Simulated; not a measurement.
# The potential step between two gates: F-CC-F chair bilayer, AA

Two oppositely charged gates put a neutral stack in a displacement field D. The voltage between them is D/ε₀ times an electrical distance, shorter than the real one because the stack screens.

**Method.** Plane waves with PAW datasets (the program's set soft_2), PBE-D3(BJ); isolated slab, charged sheets 4.5 Å from the outer atoms behind model barriers, atoms held. Voltages count from the uncharged case.

```tsv
run	D/ε₀ (V/nm)	step in an electron's potential, upper less lower gate (eV)
run 1	0.000	0.000
run 2	0.543	0.613
run 3	1.086	1.225
run 4	2.171	2.451
run 5	4.343	?
```

Q: Estimate the withheld value from the rows shown.

A least-squares line through the 4 rows shown has slope 1.1289 and intercept −0.0002; no row lies more than 0.001 eV off it. The size of the slope, 1.129 nm, is the electrical distance; the sheets are 1.817 nm apart, and screening reaches beyond the outer atoms. At 4.343 it gives 1.1289 × 4.343 + (−0.0002) = 4.903 eV, beyond the rows fitted. Rounding and scatter of the rows alone allow about ±0.003 eV there.

The run itself gives 4.901 eV: a miss of −0.002 eV, or 0.0 % of the value. Screening stays linear to within 1 % over this range.

Caveats: The gates are model sheets, not atoms.

Wall times in the study that this comes from, which may hold more runs than are used here (PBE-D3(BJ), CF, 8 atoms, cutoff 420 eV), all on 4 threads of Arm Neoverse V1, shared host:

| run | k-mesh | runs | wall time |
| --- | --- | --- | --- |
| cell relaxation | 18×18×1 | 1 | 54 s |
| SCF, bands and DOS | 36×36×1 | 3 | 47 to 55 s each |
| SCF and bands | 36×36×1 | 2 | 48 to 50 s each |

[Logs are printed without paths, hosts, clocks, repeated set-up lines and the standing remarks that a program may print on its own settings, such as how far it seeks lower states.]
